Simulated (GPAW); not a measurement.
Two runs on Al3BP4 (ordered alloy, started on the zincblende lattice) (P-43m).

The structure was built from a prototype and need not be the compound's stable phase.

It takes space group P-43m (No. 215, cubic). Conventional cell: a = 5.280 Å, b = 5.280 Å, c = 5.280 Å, α = 90.00°, β = 90.00°, γ = 90.00°. Nearest to B lie 4 P at 2.07 Å. Nearest to P lie 1 B at 2.07 Å and 3 Al at 2.37 Å. Nearest to Al lie 4 P at 2.37 Å. Farther neighbours are not listed.

```xyz
8
Lattice="5.2802 0.0000 0.0000 0.0000 5.2802 0.0000 0.0000 0.0000 5.2802" Properties=species:S:1:pos:R:3 pbc="T T T"
B     0.0000    0.0000    0.0000
P     1.1936    1.1936    1.1936
Al    2.6401    2.6401    0.0000
P     4.0866    4.0866    1.1936
Al    2.6401    0.0000    2.6401
P     4.0866    1.1936    4.0866
Al    0.0000    2.6401    2.6401
P     1.1936    4.0866    4.0866
```

The structure was relaxed with PBE. The structure type comes from a generator and need not be one that this composition takes. The runs that relaxed it are not among those shown.

The first (GPAW, G0W0 on PBE, PAW, 2×2×2 mesh, 230 bands, screening to 78 eV, Godby-Needs plasmon pole) moved the gap on the mesh from 1.04 eV to 1.67 eV.

What gap does the second give (GPAW, G0W0 on PBE, PAW, 2×2×2 mesh, 230 bands, screening to 78 eV, full frequency, Hilbert transform)?

1.68 eV, that is +0.02 eV from the first. These two treatments agree here; that need not hold for other pole counts or grids.

These stock PAW sets were not made for GW.

In the G0W0 run levels were corrected at 2 k points alone, so a gap called «on the mesh» is the least over those, and an edge elsewhere would be missed.

Wall times in the study that this comes from, which may hold more runs than are used here (GPAW, PBE, Al3BP4, 8 atoms, cutoff 600 eV), all on 4 MPI ranks of Arm Neoverse V1, shared host:

| run | k-mesh | bands | screening cutoff | frequencies | wall time |
| --- | --- | --- | --- | --- | --- |
| SCF | 4×4×4 | – | – | – | 11 s |
| states at fixed density | 2×2×2 | 505 | – | – | 2 min |
| G0W0 | 2×2×2 | 230 | 78 eV | plasmon pole | 26 s |
| G0W0 | 2×2×2 | 230 | 78 eV | full frequency | 2 min |

Each time is that of one step. Some steps read the files of earlier runs, which need not all be listed here.

[Paths, hosts, dates, memory and timing lines, banners, echoed tables and standing remarks are left out of the program output.]

[Logs are printed without paths, hosts, clocks, repeated set-up lines and the standing remarks that a program may print on its own settings, such as how far it seeks lower states.]

[Runs of the session that timed out or met a known fault of the program may be left out.]

[Hosts, paths, dates, database ids (printed as entryN), source tags and the programs' standing remarks are cut or masked in the printed files.]
